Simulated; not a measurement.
# Barriers and T(E) in SiC/AlN/ZrN, part 3 of 5

Wanted: barrier heights, local density of states and T(E) for SiC/AlN/ZrN. The semiconductor is SiC zinc blende(111), undoped, with its far face capped by hydrogen, and the metal is ZrN rock salt(111), with AlN zinc blende(111) between them (whole bilayers). After relaxation the nearest pair at the metal is Zr–Al at 3.25 Å, at a slant. The common net has a side of 3.097 Å, which strains the semiconductor by +0.0 %, the layer between by -0.5 % and the metal by -4.8 %, against typed lattice constants near PBE's. The first steps treat the bulk crystals alone.

PBE DFT, plane waves, PAW files (the session's first sound run).

So far. Step 4 (Relaxing the interfaces): The largest force component on a free atom ends at 0.013 eV/Å. At one or more of this run's solves the program warned of density in the dipole ramp over its bound, where dipole, forces and levels can be off.

**5. T(E) from the semiconductor into the metal, atomic planes in the barrier 4, gap between the electrodes 7.82 Å**

This step: PBE DFT, plane waves, PAW files; ballistic transmission by layer matching between semi-infinite leads.

System of this step: SiC/AlN/ZrN. The cell holds 32 atoms: 7 C, 7 Si, 8 N, 2 Al, 7 Zr and 1 H. Its edges and angles: a = 3.097 Å, b = 3.097 Å, c = 55.217 Å, α = 90.0°, β = 90.0°, γ = 120.0°. Regions: left electrode, 14 atoms (7 C and 7 Si); barrier, 4 atoms (2 N and 2 Al); right electrode, 13 atoms (7 Zr and 6 N). Vacuum lies along c.

The semiconductor is one lead and the metal the other. The lead's open channels mark its band edges against the Fermi level.

Input file input.yaml:

```yaml
crystal:
  lattice:
    - [3.097, 0.0, 0.0]
    - [-1.5485, 2.6820806755, 0.0]
    - [0.0, 0.0, 55.2173525128]
  atoms:
    - { symbol: C, position: [0.66666667, 0.33333333, 0.1466930164] }
    - { symbol: Si, position: [0.0, 0.0, 0.1581406739] }
    - { symbol: C, position: [0.0, 0.0, 0.1924879037] }
    - { symbol: Si, position: [0.33333333, 0.66666667, 0.2039355611] }
    - { symbol: C, position: [0.33333333, 0.66666667, 0.2382827909] }
    - { symbol: Si, position: [0.66666667, 0.33333333, 0.2497304483] }
    - { symbol: C, position: [0.66666667, 0.33333333, 0.2840776781] }
    - { symbol: Si, position: [0.0, 0.0, 0.2955253355] }
    - { symbol: C, position: [0.0, 0.0, 0.3298725653] }
    - { symbol: Si, position: [0.33333333, 0.66666667, 0.3413202227] }
    - { symbol: C, position: [0.33333333, 0.66666667, 0.3756674525] }
    - { symbol: Si, position: [0.66666667, 0.33333333, 0.38711511] }
    - { symbol: C, position: [0.66666667, 0.33333333, 0.4216830005] }
    - { symbol: Si, position: [0.0, 0.0, 0.4325478958] }
    - { symbol: "N", position: [0.0, 0.0, 0.4651067276] }
    - { symbol: Al, position: [0.33333333, 0.66666667, 0.4778313501] }
    - { symbol: "N", position: [0.33333333, 0.66666667, 0.5113676013] }
    - { symbol: Al, position: [0.66666667, 0.33333333, 0.5250415077] }
    - { symbol: Zr, position: [0.0, 0.0, 0.5742115886] }
    - { symbol: "N", position: [0.33333333, 0.66666667, 0.5991461164] }
    - { symbol: Zr, position: [0.66666667, 0.33333333, 0.6235439575] }
    - { symbol: "N", position: [0.0, 0.0, 0.6485123875] }
    - { symbol: Zr, position: [0.33333333, 0.66666667, 0.6734808175] }
    - { symbol: "N", position: [0.66666667, 0.33333333, 0.6984492475] }
    - { symbol: Zr, position: [0.0, 0.0, 0.7234176774] }
    - { symbol: "N", position: [0.33333333, 0.66666667, 0.7483861074] }
    - { symbol: Zr, position: [0.66666667, 0.33333333, 0.7733545374] }
    - { symbol: "N", position: [0.0, 0.0, 0.7983229674] }
    - { symbol: Zr, position: [0.33333333, 0.66666667, 0.8232913974] }
    - { symbol: "N", position: [0.66666667, 0.33333333, 0.8482598274] }
    - { symbol: Zr, position: [0.0, 0.0, 0.8732282574] }
    - { symbol: H, position: [0.66666667, 0.33333333, 0.1267717426] }
kpoints:
  mp_grid: { grid: [12, 12, 1] }
scf:
  occupations: { method: fermi_dirac, width: 0.1 }
  max_iter: 150
hamiltonian:
  xc: pbe
efield:
  axis: 3
  dipole_correction: true
output:
  transmission:
    kmesh: [18, 18]
    e_range: [-2.5, 2.5]
    de: 0.05
    leads: [[5, 7], [24, 26]]
  dos: { projected: true, e_range: [-6, 5], de: 0.05 }
  write_potential: true
  write_density: true
  volumetric_format: npy
  elf: true
```

Launch:

```sh
dft run input.yaml --threads 4 --pin off --max-ram 16384MiB --backend cpu --events-out ev --progress --plain --runs-dir out
```

Numbers of over 12 decimals in the logs are rounded to 6 here.

The program printed:

```text
[...]
Crystal: 32 atoms, lattice volume = 458.658 Å³
Basis set: ecut = 420 eV, 8909 PW (Γ)
Bands: 126, of which v1, the nominal top of the filled ones, is band 94 counted from 1 (93 counted from 0)
Symmetry: 6 space group operations
[...]
k-points: 19 of 144 (time reversal used)
[...]
SCF iter   1: F=—  HF=-39684.174835 eV  |F-HF|=—  |Δ(HF+E_count)|=         —  Δρ=1.02e-2  dr2=4.31e1  ethr=1.77e-3  p=-0.078 e·Å  D=-3.09e-2 V/Å  ΔV_dip=1.71 eV  dr2_dipole=9.84e-4  V_vac-E_F(+/−)=5.36/3.72 eV  ⟨swp⟩=9.0  Hψ=12498  notcnv=0  defer=125
[...]
SCF iter  15: F=-39683.592224 eV  HF=-39683.592224 eV  |F-HF|=1.96e-8  |Δ(HF+E_count)|=   1.24e-7  Δρ=3.33e-6  dr2=9.07e-8  ethr=5.35e-11  p=-0.080 e·Å  D=-3.14e-2 V/Å  ΔV_dip=1.73 eV  dr2_dipole=4.05e-10  V_vac-E_F(+/−)=4.46/2.75 eV  ⟨swp⟩=20.4  Hψ=12892  notcnv=0
[...]
SCF 1 converged in 15 iterations: F = -39683.592224 eV  dr2 = 9.07e-8
[...]
transmission: 168 of 1665 steps passed
transmission: 334 of 1665 steps passed
[...]
transmission: 1665 of 1665 steps passed
WARN: The output density's exchange-correlation potential varies sharply where the density is thin. Do not read a vacuum level from v_tot or v_xc, or from such a field of the output density. On a cell that repeats whose density bears no net charge and no dipole along the vacuum's axis use v_es (v_loc + v_h of the components); under efield.dipole_correction with no amplitude use v_es + v_field, which holds any externa [...]
SCF converged after 15 iterations
Free energy (F): -39683.592224 eV
[...]
Internal energy: -39683.381151 eV  (E = F + TS)
E sigma→0 (E₀):  -39683.486687 eV
Entropy (-TS):   -0.211073 eV (-6.596 meV/atom)
Fermi energy:    9.889359 eV
Dipole field:    D = -0.031411 V/Å  (p = -0.079619 e·Å, saw-weighted, corrected)
Work function:   Φ+ = 4.4627 eV (in doubt: plateau slope 1.6e-1 eV/Å)   Φ− = 2.7533 eV
[...]
--- Band table (eV; the first three rows and the last of 19) ---
  k-point 0: bands = [... 90 lower, 8.9059, 9.3273, 9.7380, 9.9480, 9.9480, 10.3095, 10.3095, 10.3631, ... 28 higher]
  k-point 1: bands = [... 90 lower, 8.9671, 9.2976, 9.5509, 9.9048, 10.1319, 10.1348, 10.4254, 10.4669, ... 28 higher]
  k-point 2: bands = [... 90 lower, 8.6713, 9.0381, 9.4323, 9.7479, 10.0728, 10.4549, 10.6363, 10.6782, ... 28 higher]
  k-point 18: bands = [... 90 lower, 9.7169, 9.8639, 10.9079, 10.9393, 10.9476, 11.0376, 11.1634, 11.4931, ... 28 higher]
--- Transmission ---
  basis      : 73 plane waves across, 45 finite elements along
  points     : 37, standing for a mesh of 18 x 18
  energies   : 101 from -2.500000 to 2.500000 eV about the Fermi level, 0.050000 eV apart; the leads are filled to 0.000000 eV, and channels, transmission and decay are at 0.000000 eV
  crystal 0  : C1Si1, at the sites [5, 7], period 2.5287 Å, over 15.17 Å; its Hamiltonian steps by up to 105.3 meV: too much for a lead, lay more layers or, if its atoms are ordered, name the step of that order
    offset         : up to 0.0000 Å between an atom of the period and one for which it stands
    channels       : 2.777778e-2 a spin
    conductance    : none, the energies end too early or step too widely for 300 K: set another output.transmission.e_range or a lower de, or, where they end at an eighth of basis.ecutwfc, a higher one
    slowest decay  : 0.0759 /Å at (0.4444, 0.0556)
  crystal 1  : Zr1N1, at the sites [24, 26], period 2.7574 Å, over 15.17 Å; its Hamiltonian steps by up to 40.3 meV: too much for a lead, lay more layers or, if its atoms are ordered, name the step of that order
[...]
channels       : 1.148148e0 a spin
[...]
slowest decay  : 0.0690 /Å at (0.2778, 0.2778)
  junction   : crystal 0 to crystal 1, 16.95 to 39.77 Å
    transmission   : 1.145449e-3 a spin
[...]
```

The job ended after 2.4 min (4 threads of Arm Neoverse V2, shared host; peak memory 2.2 GiB).

Numbers from this step:

```yaml
free_energy: -39683.5922 eV
fermi_energy: 9.889 eV
level_to_which_the_leads_are_filled: 0 eV from the Fermi level
transmission_at_the_fermi_level_a_spin_zone_mean: 0.001145
channels_of_the_lower_lead: 0.02778
channels_of_the_upper_lead: 1.148
potential_step_in_the_lower_lead: 105.3 meV
potential_step_in_the_upper_lead: 40.3 meV
```

One spin. Transmission, zone mean against energy, zero at the Fermi level:

energy (eV), transmission, zone mean and a bar:
```
   -2.400      0.001 
   -2.200      0.000 
   -2.000      0.002 
   -1.800      0.000 
   -1.600      0.000 
   -1.400      0.000 
   -1.200      0.000 
   -1.000      0.000 
   -0.800      0.000 
   -0.600      0.000 
   -0.400      0.000 
   -0.200      0.000 
    0.000      0.001 
    0.200      0.007 ##
    0.400      0.026 ######
    0.600      0.059 ##############
    0.650      0.068 ################
    0.800      0.073 #################
    0.950      0.072 #################
    1.000      0.065 ###############
    1.200      0.044 ###########
    1.400      0.036 ########
    1.600      0.049 ############
    1.800      0.057 ##############
    1.850      0.073 #################
    2.000      0.059 ##############
    2.200      0.070 #################
    2.400      0.094 ######################
    2.450      0.126 ##############################
```

One spin. Open channels, zone mean against energy, zero at the Fermi level:

```tsv
energy (eV)	lower lead	upper lead
-2.50	0.972	0.201
-2.35	0.75	0.231
-2.25	0.657	0.287
-2.10	0.509	0.380
-1.95	0.435	0.417
-1.80	0.287	0.417
-1.70	0.157	0.454
-1.55	0.0648	0.583
-1.40	0	0.620
-1.30	0	0.657
-1.15	0	0.716
-1.00	0	0.772
-0.90	0	0.883
-0.75	0	0.957
-0.60	0	0.994
-0.45	0	1.03
-0.35	0	1.05
-0.20	0	1.09
-0.05	0.00926	1.07
0.00	0.0278	1.15
0.05	0.0278	1.24
0.20	0.0648	1.35
0.35	0.120	1.44
0.45	0.120	1.44
0.60	0.176	1.52
0.75	0.176	1.61
0.90	0.213	1.61
1.00	0.306	1.59
1.15	0.306	1.52
1.30	0.343	1.69
1.40	0.361	1.65
1.55	0.472	1.74
1.70	0.528	1.72
1.80	0.565	1.69
1.95	0.602	1.80
2.10	0.639	1.94
2.25	0.713	1.96
2.35	0.806	1.90
2.50	0.898	1.85
```

Transmission over k1 and k2. At 0.0000 eV from the Fermi level.

Values, 12 rows by 16 columns, each cell a mean:
```
0.0018 0.0127 0.0000 0.0000 0.0000 0.0000 0.0000 0.0000 0.0145 0.0000 0.0000 0.0000 0.0000 0.0000 0.0000 0.0000
0.0000 0.0000 0.0000 0.0000 0.0000 0.0000 0.0000 0.0000 0.0000 0.0000 0.0000 0.0000 0.0000 0.0000 0.0000 0.0000
0.0000 0.0000 0.0000 0.0000 0.0000 0.0000 0.0000 0.0000 0.0000 0.0000 0.0000 0.0000 0.0000 0.0000 0.0000 0.0000
0.0000 0.0000 0.0000 0.0000 0.0000 0.0000 0.0000 0.0000 0.0000 0.0000 0.0000 0.0000 0.0000 0.0000 0.0000 0.0000
0.0000 0.0000 0.0000 0.0000 0.0000 0.0000 0.0000 0.0000 0.0000 0.0000 0.0000 0.0000 0.0000 0.0000 0.0000 0.0000
0.0461 0.0127 0.0000 0.0000 0.0000 0.0000 0.0000 0.0000 0.0000 0.0000 0.0000 0.0000 0.0000 0.0000 0.0000 0.0145
0.0000 0.0000 0.0000 0.0000 0.0000 0.0000 0.0000 0.0000 0.0000 0.0000 0.0000 0.0000 0.0000 0.0000 0.0000 0.0000
0.0000 0.0000 0.0000 0.0000 0.0000 0.0000 0.0000 0.0000 0.0000 0.0000 0.0000 0.0000 0.0000 0.0000 0.0000 0.0000
0.0000 0.0000 0.0000 0.0000 0.0000 0.0000 0.0000 0.0000 0.0000 0.0000 0.0000 0.0000 0.0000 0.0000 0.0000 0.0000
0.0000 0.0000 0.0000 0.0000 0.0000 0.0000 0.0000 0.0000 0.0000 0.0000 0.0000 0.0000 0.0000 0.0000 0.0000 0.0000
0.0000 0.0000 0.0000 0.0000 0.0000 0.0000 0.0000 0.0000 0.0073 0.0000 0.0000 0.0000 0.0000 0.0000 0.0000 0.0073
0.0443 0.0000 0.0000 0.0000 0.0000 0.0000 0.0000 0.0000 0.0515 0.0000 0.0000 0.0000 0.0000 0.0000 0.0000 0.0073
```
Columns: k1 (b1) from -0.5 to 0.444; rows upwards: k2 (b2) from -0.5 to 0.444.

Projected DOS an atom over height of the atomic layer and energy from the Fermi level. Layers: H C Si C Si C Si C Si C Si C Si C Si N Al N Al Zr N Zr N Zr N Zr N Zr N Zr N Zr; projections on atoms miss part of the total, and the computed bands can run out at the top of the range; a column is the mean of 2 neighbouring layers, the last of those left over.

Ten even steps from '0' (0.00 states/eV) to '9' (1.54 states/eV), each cell a mean:
```
0100000004343422
0111111103556653
1221122213555556
1122221225443445
0100111214444444
0011000002333345
0000011102333333
0000000002322233
0000000004122223
0000000003212216
0000000002121115
0000000004111114
0000000005111013
1000000013100011
1122110001000000
2333321020000000
2333333130011100
2433333231222222
2333333442444444
1233333442999998
2222223422867677
2222222322544444
```
Columns: height of the atomic layer (Å) from 7.55 to 47.5 (not evenly spaced); rows upwards: energy from the Fermi level (eV) from -6 to 5.

Electrostatic potential energy in the ca plane at fractional y = 0.333, with atoms of C and Si and Al and Zr and N and H within 0.2 Å of it. With pseudopotentials it is smooth inside the atoms' cores, unlike the true potential.

Values in eV, 5 rows by 16 columns, each cell a mean:
```
  0  -4  10   9   8   9  -4   1  10   6   9 -10 -28   5   6   4
-20 -25  11  11   9   6  -1  -1  11  10   9 -25 -45   1   9   0
 -1  -4  10   9   8   9  -4   1  10   6   9 -11 -29   5   6   4
  9   1   7   5   2  10   7   9   7  -5   5   6   3   8  -1  -2
  9   1   6   5   2  10   8  10   7  -6   5   7   4   8  -1  -2
```
Columns run along c (16.0 Å, from fractional 0.40 to 0.69 of the cell; values clipped at the 3rd and 97th percentile), rows up along a (3.1 Å). Atoms in or near the plane, at fractional coordinates: C at (0.42, 0.67), Al at (0.53, 0.67), Zr at (0.62, 0.67).

Valence density in the ca plane at fractional y = 0.333, with atoms of C and Si and Al and Zr and N and H within 0.2 Å of it. It is the smooth field of the valence electrons, not physical close to the nuclei.

Ten even steps from '0' (0.1 e/Å³) to '9' (1.8 e/Å³), each cell a mean:
```
00001100001221112344200001000001110000001111
00000000001110135897300000000000000000000000
00000000001100146998300000000000000011000000
00000000001111124786200000000000000000000000
00001110001221111343200001000001110000001111
00123321011221000112100122100012210000012332
01124421111221000011101133210012210000013542
00123311011221000122100122100011210000012321
```
Columns run along c (16.0 Å, from fractional 0.30 to 0.59 of the cell), rows up along a (3.1 Å). Atoms in or near the plane, at fractional coordinates: Si at (0.39, 0.67), C at (0.42, 0.67), Al at (0.53, 0.67).

ELF in the ca plane at fractional y = 0.333, with atoms of C and Si and Al and Zr and N and H within 0.2 Å of it. It is the smooth field of the valence electrons, not physical close to the nuclei.

Ten even steps from '0' (0.00 × 1e-1) to '9' (9.95 × 1e-1), each cell a mean:
```
00000000000000136776688731134542125775356788
00000000000001379998646730001110013321388646
00000000000001489999503630000000012123488404
00000000000000379998657730001110013432388657
00000000000000025665688731135542125775345688
00000000000000000012466533468874245776312466
00000000000000000000234324578984345665200234
00000000000000000112467532467873235776312467
```
Columns run along c (16.0 Å, from fractional 0.01 to 0.30 of the cell), rows up along a (3.1 Å). Atoms in or near the plane, at fractional coordinates: C at (0.15, 0.67), Si at (0.25, 0.67), C at (0.28, 0.67), H at (0.13, 0.67).

The semiconductor's channels close between -1.55 and -0.10 eV. In the worse lead the potential repeats within 105 meV, which the program flags as too much for a lead, so a field runs through the lead, as a polar stacking gives, or the lead is short. At one or more of this run's solves the program warned of density in the dipole ramp over its bound, where dipole, forces and levels can be off.

(Continued in part 4 of 5.)

[Logs are printed without paths, hosts, clocks, repeated set-up lines and the standing remarks that a program may print on its own settings, such as how far it seeks lower states.]

[Hosts, paths, dates, database ids (printed as entryN), source tags and the programs' standing remarks are cut or masked in the printed files.]
